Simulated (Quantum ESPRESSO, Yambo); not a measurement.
# Excitons of PdS2 (1T monolayer): kernels and approximations, part 2 of 4

Aim: follow the lowest exciton of PdS2 (1T monolayer) as the mesh is refined.

Quantum ESPRESSO 7.5 and Yambo 5.3.0; PBE and many-body steps on it, plane waves. Known limits of the many-body steps: not at the basis limit; no spin polarisation; d states lean on the start; no spin-orbit coupling; bindings not settled in the k mesh.

So far. Step 4 (Screening and self-energy, 6×6×1 mesh, 127 bands …): The gap on the mesh goes from 1.50 eV to 2.66 eV, a correction of +1.15 eV. Step 5 (Excitons): The lowest state lies at 1.856 eV, 0.830 eV under the direct gap.

In doubt: a PseudoDojo file used here is known to give poor structures and forces, which bears on pressures, cells, forces and phonons.

## Step 6: Levels from G0W0

This step: Bethe-Salpeter equation on PBE with G0W0 levels, plane waves, norm-conserving pseudopotentials.

bse3.in reads:

```
optics
bss
bse
em1s
dipoles
rim_cut
rim_w
RandQpts= 3000000
RandGvec= 100 RL
CUTGeo= "slab z"
RandGvecW= 9 RL
Chimod= "HARTREE"
BSKmod= "SEX"
BSEmod= "resonant"
BSSmod= "d"
BSENGexx= 30 Ry
BSENGBlk= 6 Ry
% BSEQptR
 1 | 1 |
%
% BSEBands
 10 | 17 |
%
% BEnRange
 0 | 6 | eV
%
% BDmRange
 0.1 | 0.1 | eV
%
BEnSteps= 121
% BLongDir
 1 | 0 | 0 |
%
% BndsRnXs
 1 | 67 |
%
NGsBlkXs= 6 Ry
% LongDrXs
 1 | 1 | 0 |
%
KfnQPdb= "E < ./gw1/ndb.QP"
WRbsWF
```

On the command line:

```console
OMP_NUM_THREADS=1 mpirun -n 4 yambo -F bse3.in -J bse3,bse2_W -C bse3 > bse3.log
```

What it wrote:

```text
 Yambo, version 5.3.0

 [02] CORE Variables Setup
 =========================

  [... cell, symmetries and grids as in the set-up ...]

  [02.05] Energies & Occupations
  ==============================

  [X] === General ===
  [X] Electronic Temperature                        :  0.000000  0.000000 [eV K]
  [X] Bosonic    Temperature                        :  0.000000  0.000000 [eV K]
  [X] Finite Temperature mode                       : no
  [X] El. density                                   :  0.18323E+24 [cm-3]
  [X] Fermi Level                                   : -1.174310 [eV]

  [X] === Gaps and Widths ===
  [X] Conduction Band Min                           :  1.503931 [eV]
  [X] Valence Band Max                              :  0.000000 [eV]
  [X] Filled Bands                                  :  15
  [X] Empty Bands                                   :   16  127
  [X] Direct Gap                                    :  1.601888 [eV]
  [X] Direct Gap localized at k                     :  2
  [X] Indirect Gap                                  :  1.503931 [eV]
  [X] Indirect Gap between kpts                     :  1  2
  [X] Last valence band width                       :  1.252275 [eV]
  [X] 1st conduction band width                     :  1.047930 [eV]

 [03] Transferred momenta grid and indexing
 ==========================================

 IBZ Q-points                                      :   7
 BZ  Q-points                                      :   36

 K/Q-points units:
 rlu = crystal or reduced units; cc = cartesian coordinates; iku = interal k-units

 Q [1]          [rlu]:  0.000000  0.000000  0.000000
 Q [2]          [rlu]: -0.38927E-16  0.16667       0.0000
 Q [3]          [rlu]: -0.77854E-16  0.33333       0.0000
[...]
[K+QP] Conduction Band Min                        :  2.655966 [eV]
  [K+QP] Valence Band Max                           : -0.200662E-3 [eV]
  [K+QP] Filled Bands                               :  15
  [K+QP] Empty Bands                                :   16  127
  [K+QP] Direct Gap                                 :  2.685903 [eV]
  [K+QP] Direct Gap localized at k                  :  2
  [K+QP] Indirect Gap                               :  2.656167 [eV]
  [K+QP] Indirect Gap between kpts                  :  1  2
  [K+QP] Last valence band width                    :  1.345305 [eV]
  [K+QP] 1st conduction band width                  :  1.118824 [eV]

  [coarse-grid] Minimum Bare Gap        [ev]:  1.503931
  [coarse-grid] Minimum Gap Correction  [ev]:  1.152236

  Eqp @ K [1]
  -84.53331 -50.25729 -50.25729 -50.17642 -12.97419 -11.17650  -4.61411  -4.61411
   -4.37475     -2.44920     -2.44912    -0.612914    -0.642204      0.00000    -0.200662E-3   3.77479
    3.77487   6.79604   7.28679   7.76155   8.20577   9.81416  10.37428  10.37428
[...]
Eqp @ K [2]
[...]
Eqp @ K [3]
[...]
Eqp @ K [4]
[...]
Eqp @ K [5]
[...]
Eqp @ K [6]
[...]
Eqp @ K [7]
[...]
2.74962   8.95980  10.18643  10.18643  10.76433  10.94770  11.35377  11.35377
   12.55176  12.55176  12.79074  12.88111  13.32278  13.32278  14.25563  14.25563

 [07] Dipoles
 ============

  [07.01] Setup: observables and procedures
  =========================================

  [WARNING] [r,Vnl^pseudo] included in position and velocity dipoles.

  [WARNING] In case H contains other non local terms, these are neglected

 [08] Static Dielectric Matrix
 =============================

    [09.01.05.03] Main kernel loop
    ==============================

    [09.01.05.04] Wave-Function Phases
    ==================================

    [BSE] WF phases found       :  72.61905 [o/o]

   [09.01.06] BSE solver(s) @q1
   ============================

   [09.01.07] Diago Solver @q1
   ===========================

 [12] Game Over & Game summary
```

Numbers from this step:

```yaml
transitions_in_the_window: 432
direct_gap_of_the_transition_levels: 2.686 eV
lowest_state: 1.856 eV
first_strong_exciton_over_a_fiftieth_of_the_strongest_listed: 1.888 eV
binding_of_the_lowest_state_below_the_direct_gap: 0.8294 eV
```

The lowest state lies at 1.856 eV, 0.829 eV under the direct gap.

## Step 7: Triplet (no exchange term)

This step: Bethe-Salpeter equation on PBE with a scissors shift, plane waves, norm-conserving pseudopotentials.

bse4.in, as its differences from bse3.in of step 6:

```diff
@@ -15,3 +15,3 @@
 BSSmod= "d"
-BSENGexx= 30 Ry
+BSENGexx= 1 RL
 BSENGBlk= 6 Ry
@@ -40,3 +40,5 @@
 %
-KfnQPdb= "E < ./gw1/ndb.QP"
+% KfnQP_E
+ 1.084 | 1.0 | 1.0 |
+%
 WRbsWF
```

On the command line:

```console
OMP_NUM_THREADS=1 mpirun -n 4 yambo -F bse4.in -J bse4,bse2_W -C bse4 > bse4.log
```

What it wrote:

```text
 Yambo, version 5.3.0

 [02] CORE Variables Setup
 =========================

  [... cell, symmetries and grids as in the set-up ...]

  [02.05] Energies & Occupations
  ==============================

  [X] === General ===
  [X] Electronic Temperature                        :  0.000000  0.000000 [eV K]
  [X] Bosonic    Temperature                        :  0.000000  0.000000 [eV K]
  [X] Finite Temperature mode                       : no
  [X] El. density                                   :  0.18323E+24 [cm-3]
  [X] Fermi Level                                   : -1.174310 [eV]

  [X] === Gaps and Widths ===
  [X] Conduction Band Min                           :  1.503931 [eV]
  [X] Valence Band Max                              :  0.000000 [eV]
  [X] Filled Bands                                  :  15
  [X] Empty Bands                                   :   16  127
  [X] Direct Gap                                    :  1.601888 [eV]
  [X] Direct Gap localized at k                     :  2
  [X] Indirect Gap                                  :  1.503931 [eV]
  [X] Indirect Gap between kpts                     :  1  2
  [X] Last valence band width                       :  1.252275 [eV]
  [X] 1st conduction band width                     :  1.047930 [eV]

 [03] Transferred momenta grid and indexing
 ==========================================

 IBZ Q-points                                      :   7
 BZ  Q-points                                      :   36

 K/Q-points units:
 rlu = crystal or reduced units; cc = cartesian coordinates; iku = interal k-units

 Q [1]          [rlu]:  0.000000  0.000000  0.000000
 Q [2]          [rlu]: -0.38927E-16  0.16667       0.0000
 Q [3]          [rlu]: -0.77854E-16  0.33333       0.0000
[...]
[K+QP] Conduction Band Min                        :  2.587931 [eV]
  [K+QP] Valence Band Max                           :  0.000000 [eV]
  [K+QP] Filled Bands                               :  15
  [K+QP] Empty Bands                                :   16  127
  [K+QP] Direct Gap                                 :  2.685888 [eV]
  [K+QP] Direct Gap localized at k                  :  2
  [K+QP] Indirect Gap                               :  2.587931 [eV]
  [K+QP] Indirect Gap between kpts                  :  1  2
  [K+QP] Last valence band width                    :  1.252275 [eV]
  [K+QP] 1st conduction band width                  :  1.047930 [eV]

  [coarse-grid] Minimum Bare Gap        [ev]:  1.503931
  [coarse-grid] Minimum Gap Correction  [ev]:  1.084000

  Eqp @ K [1]
  -85.00493 -50.72891 -50.72891 -50.64805 -13.44581 -11.64812  -5.08573  -5.08573
   -4.84637     -2.92083     -2.92083    -0.908858    -0.527648    -0.218092E-8   0.00000      3.63586
    3.63586   6.65703   7.14778   7.62255   8.06676   9.67516  10.23528  10.23528
[...]
Eqp @ K [2]
[...]
Eqp @ K [3]
[...]
Eqp @ K [4]
[...]
Eqp @ K [5]
[...]
Eqp @ K [6]
[...]
Eqp @ K [7]
[...]
2.65974   8.86991  10.09654  10.09654  10.67444  10.85781  11.26389  11.26389
   12.46188  12.46188  12.70085  12.79123  13.23289  13.23289  14.16574  14.16574

 [07] Dipoles
 ============

  [07.01] Setup: observables and procedures
  =========================================

  [WARNING] [r,Vnl^pseudo] included in position and velocity dipoles.

  [WARNING] In case H contains other non local terms, these are neglected

 [08] Static Dielectric Matrix
 =============================

    [09.01.05.03] Main kernel loop
    ==============================

    [09.01.05.04] Wave-Function Phases
    ==================================

    [BSE] WF phases found       :  72.61905 [o/o]

   [09.01.06] BSE solver(s) @q1
   ============================

   [09.01.07] Diago Solver @q1
   ===========================

 [12] Game Over & Game summary
```

The lowest triplet lies at 1.760 eV; without spin-orbit coupling triplets are dark, so no spectrum is read.

## Step 8: Beyond Tamm-Dancoff

bse5.in, as its differences from bse4.in of step 7:

```diff
@@ -13,5 +13,5 @@
 BSKmod= "SEX"
-BSEmod= "resonant"
+BSEmod= "coupling"
 BSSmod= "d"
-BSENGexx= 1 RL
+BSENGexx= 30 Ry
 BSENGBlk= 6 Ry
```

On the command line:

```console
OMP_NUM_THREADS=1 mpirun -n 4 yambo -F bse5.in -J bse5,bse2_W -C bse5 > bse5.log
```

What it wrote:

```text
 Yambo, version 5.3.0

 [02] CORE Variables Setup
 =========================

  [... cell, symmetries and grids as in the set-up ...]

  [02.05] Energies & Occupations
  ==============================

  [X] === General ===
  [X] Electronic Temperature                        :  0.000000  0.000000 [eV K]
  [X] Bosonic    Temperature                        :  0.000000  0.000000 [eV K]
  [X] Finite Temperature mode                       : no
  [X] El. density                                   :  0.18323E+24 [cm-3]
[...]
=========================================

  [WARNING] [r,Vnl^pseudo] included in position and velocity dipoles.

  [WARNING] In case H contains other non local terms, these are neglected

 [08] Static Dielectric Matrix
 =============================

    [09.01.05.03] Main kernel loop
    ==============================

    [09.01.05.04] Wave-Function Phases
    ==================================

    [BSE] WF phases found       :  72.61905 [o/o]

   [09.01.06] BSE solver(s) @q1
   ============================

   [09.01.07] Diago Solver @q1
   ===========================

   [WARNING] Parallel non-herm diag not yet implemented. Switching to LK

 [12] Game Over & Game summary
```

This step gave:

| Item | Value |
| --- | --- |
| transitions in the window | 432 |
| direct gap of the transition levels | 2.686 eV |
| lowest state | 1.856 eV |
| first strong exciton (over a fiftieth of the strongest listed) | 1.857 eV |
| binding of the lowest state below the direct gap | 0.8294 eV |

The lowest state lies at 1.856 eV, 0.829 eV under the direct gap.

## Step 9: Finite momentum (q 2)

bse6.in, as its differences from bse5.in of step 8:

```diff
@@ -13,3 +13,3 @@
 BSKmod= "SEX"
-BSEmod= "coupling"
+BSEmod= "resonant"
 BSSmod= "d"
@@ -18,6 +18,6 @@
 % BSEQptR
- 1 | 1 |
+ 2 | 2 |
 %
 % BSEBands
- 10 | 17 |
+ 12 | 17 |
 %
```

On the command line:

```console
OMP_NUM_THREADS=1 mpirun -n 4 yambo -F bse6.in -J bse6,bse2_W -C bse6 > bse6.log
```

What it wrote:

```text
 Yambo, version 5.3.0

 [02] CORE Variables Setup
 =========================

  [... cell, symmetries and grids as in the set-up ...]

  [02.05] Energies & Occupations
  ==============================

  [X] === General ===
  [X] Electronic Temperature                        :  0.000000  0.000000 [eV K]
  [X] Bosonic    Temperature                        :  0.000000  0.000000 [eV K]
  [X] Finite Temperature mode                       : no
  [X] El. density                                   :  0.18323E+24 [cm-3]
[...]
[07] Dipoles
 ============

  [07.01] Setup: observables and procedures
  =========================================

  [WARNING] [r,Vnl^pseudo] included in position and velocity dipoles.

  [WARNING] In case H contains other non local terms, these are neglected

 [08] Static Dielectric Matrix
 =============================

    [09.01.05.03] Main kernel loop
    ==============================

    [09.01.05.04] Wave-Function Phases
    ==================================

    [BSE] WF phases found       :  73.80952 [o/o]

   [09.01.06] BSE solver(s) @q2
   ============================

   [09.01.07] Diago Solver @q2
   ===========================

 [12] Game Over & Game summary
```

Numbers from this step:

| Quantity | Value |
| --- | --- |
| transitions in the window | 288 |
| lowest state | 1.787 eV |
| first strong exciton (over a fiftieth of the strongest listed) | 1.826 eV |

The lowest state lies at 1.787 eV.

## Step 10: Finite momentum (q 3)

bse7.in, as its differences from bse6.in of step 9:

```diff
@@ -18,3 +18,3 @@
 % BSEQptR
- 2 | 2 |
+ 3 | 3 |
 %
```

On the command line:

```console
OMP_NUM_THREADS=1 mpirun -n 4 yambo -F bse7.in -J bse7,bse2_W -C bse7 > bse7.log
```

What it wrote:

```text
 Yambo, version 5.3.0

 [02] CORE Variables Setup
 =========================

  [... cell, symmetries and grids as in the set-up ...]

  [02.05] Energies & Occupations
  ==============================

  [X] === General ===
  [X] Electronic Temperature                        :  0.000000  0.000000 [eV K]
  [X] Bosonic    Temperature                        :  0.000000  0.000000 [eV K]
  [X] Finite Temperature mode                       : no
  [X] El. density                                   :  0.18323E+24 [cm-3]
[...]
[07] Dipoles
 ============

  [07.01] Setup: observables and procedures
  =========================================

  [WARNING] [r,Vnl^pseudo] included in position and velocity dipoles.

  [WARNING] In case H contains other non local terms, these are neglected

 [08] Static Dielectric Matrix
 =============================

    [09.01.05.03] Main kernel loop
    ==============================

    [09.01.05.04] Wave-Function Phases
    ==================================

    [BSE] WF phases found       :  73.80952 [o/o]

   [09.01.06] BSE solver(s) @q3
   ============================

   [09.01.07] Diago Solver @q3
   ===========================

 [12] Game Over & Game summary
```

This step gave:

```yaml
transitions_in_the_window: 288
lowest_state: 1.829 eV
first_strong_exciton_over_a_fiftieth_of_the_strongest_listed: 1.862 eV
```

The lowest state lies at 1.829 eV.

Sheet polarisability (bohr); longitudinal response along q; broadening 0.1 eV; transition window only; momentum transfer q number 3. Limits: finite bands, cutoff and mesh; no spin polarisation; d states lean on the start; no spin-orbit coupling; exciton not shown settled in the k mesh. Table of Im polarisability of the sheet by photon energy; read off at these points:

```tsv
photon energy (eV)	BSE	no electron-hole interaction
0.00	0.00749	0.0149
0.15	0.00784	0.0157
0.30	0.00824	0.0166
0.50	0.00883	0.0179
0.65	0.00936	0.0190
0.80	0.00996	0.0202
0.95	0.0107	0.0216
1.15	0.0119	0.0237
1.30	0.0132	0.0256
1.45	0.0152	0.0277
1.60	0.0186	0.0302
1.80	0.0348	0.0343
1.95	0.0546	0.0383
2.10	0.0642	0.0434
2.25	0.0794	0.0508
2.45	0.106	0.0696
2.60	0.157	0.113
2.75	0.223	0.177
2.80	0.225	0.198
2.90	0.167	0.233
3.10	0.121	0.285
3.25	0.166	0.436
3.35	0.185	0.553
3.40	0.179	0.656
3.55	0.153	0.962
3.75	0.206	0.738
3.90	0.229	0.604
4.05	0.239	0.712
4.20	0.281	0.758
4.40	0.376	0.775
4.55	0.269	0.809
4.70	0.248	0.704
4.85	0.330	0.949
4.90	0.379	1.17
5.05	0.177	1.20
5.20	0.115	1.81
5.35	0.149	1.35
5.50	0.376	0.812
5.70	0.119	0.706
5.85	0.0728	0.813
6.00	0.0609	1.12
```

## Step 11: RPA with local fields (no direct term)

bse8.in reads:

```
optics
bss
bse
em1s
dipoles
rim_cut
rim_w
RandQpts= 3000000
RandGvec= 100 RL
CUTGeo= "slab z"
RandGvecW= 9 RL
Chimod= "HARTREE"
BSKmod= "HARTREE"
BSEmod= "resonant"
BSSmod= "h"
BSENGexx= 30 Ry
BSENGBlk= 6 Ry
% BSEQptR
 1 | 1 |
%
% BSEBands
 9 | 17 |
%
% BEnRange
 0 | 8 | eV
%
% BDmRange
 0.1 | 0.1 | eV
%
BEnSteps= 161
% BLongDir
 1 | 0 | 0 |
%
% BndsRnXs
 1 | 67 |
%
NGsBlkXs= 6 Ry
% LongDrXs
 1 | 1 | 0 |
%
% KfnQP_E
 1.084 | 1.0 | 1.0 |
%
BSHayTrs= -0.02
```

On the command line:

```console
OMP_NUM_THREADS=1 mpirun -n 4 yambo -F bse8.in -J bse8,bse2_W -C bse8 > bse8.log
```

What it wrote:

```text
 Yambo, version 5.3.0

 [02] CORE Variables Setup
 =========================

  [... cell, symmetries and grids as in the set-up ...]

  [02.05] Energies & Occupations
  ==============================

  [X] === General ===
  [X] Electronic Temperature                        :  0.000000  0.000000 [eV K]
  [X] Bosonic    Temperature                        :  0.000000  0.000000 [eV K]
  [X] Finite Temperature mode                       : no
  [X] El. density                                   :  0.18323E+24 [cm-3]
[...]
q_min[ 1 ]:  0.16667      0.35488E-11   0.0000     [rlu]
     0.166667  0.083333  0.000000 [iku]
    q_min[ 2 ]:  0.38927E-16  0.16667       0.0000     [rlu]
     0.38927E-16  0.16667       0.0000     [iku]
    G-vectors :   9

    [09.01.05.02] Main kernel loop
    ==============================

   [09.01.06] BSE solver(s) @q1
   ============================

   [09.01.07] Haydock Solver in the optics basis @q1 using the hermitian scheme
   ============================================================================

   Accuracy (requested)      : -0.020000 [o/o]
   Accuracy (reached)        :  0.019760 [o/o]
   Iterations                :   38

 [12] Game Over & Game summary
```

Numbers from this step:

- transitions in the window: 504
- direct gap of the transition levels: 2.686 eV

The Im polarisability of the sheet has structure finer than the step of the table below, so its rows give means over 0.25 eV, whole bins alone (the curve runs from 0 to 8 eV). Peaks (eV: height): BSE 2.800: 44.7, 3.550: 25.1, 4.750: 18.7; no electron-hole interaction 2.750: 60.7, 3.500: 32.8.

Sheet polarisability (bohr); field along x; broadening 0.1 eV; transition window only. Limits: finite bands, cutoff and mesh; no spin polarisation; d states lean on the start; no spin-orbit coupling. Table of Im polarisability of the sheet by photon energy; means over each step:

```tsv
photon energy (eV)	BSE	no electron-hole interaction
0.25	0.154	0.185
0.50	0.184	0.223
0.75	0.223	0.274
1.00	0.278	0.347
1.25	0.358	0.457
1.50	0.483	0.632
1.75	0.698	0.943
2.00	1.13	1.60
2.25	2.26	3.48
2.50	7.93	14.7
2.75	34.1	46.3
3.00	13.6	14.1
3.25	11.3	19.1
3.50	22.1	29.0
3.75	17.7	14.4
4.00	14.2	10.8
4.25	12.0	8.48
4.50	11.6	8.84
4.75	14.8	9.04
5.00	9.08	4.65
5.25	6.95	3.16
5.50	3.53	2.43
5.75	3.73	2.78
6.00	3.91	2.62
6.25	4.18	2.77
6.50	2.31	1.55
6.75	2.86	1.86
7.00	3.55	1.83
7.25	1.46	0.638
7.50	0.475	0.278
7.75	0.329	0.205
```

(Continued in part 3 of 4.)

[Paths, hosts, dates, memory and timing lines, banners, echoed tables and standing remarks are left out of the program output.]

[Logs are printed without paths, hosts, clocks, repeated set-up lines and the standing remarks that a program may print on its own settings, such as how far it seeks lower states.]

[Runs of the session that timed out or met a known fault of the program may be left out.]

[Hosts, paths, dates, database ids (printed as entryN), source tags and the programs' standing remarks are cut or masked in the printed files.]
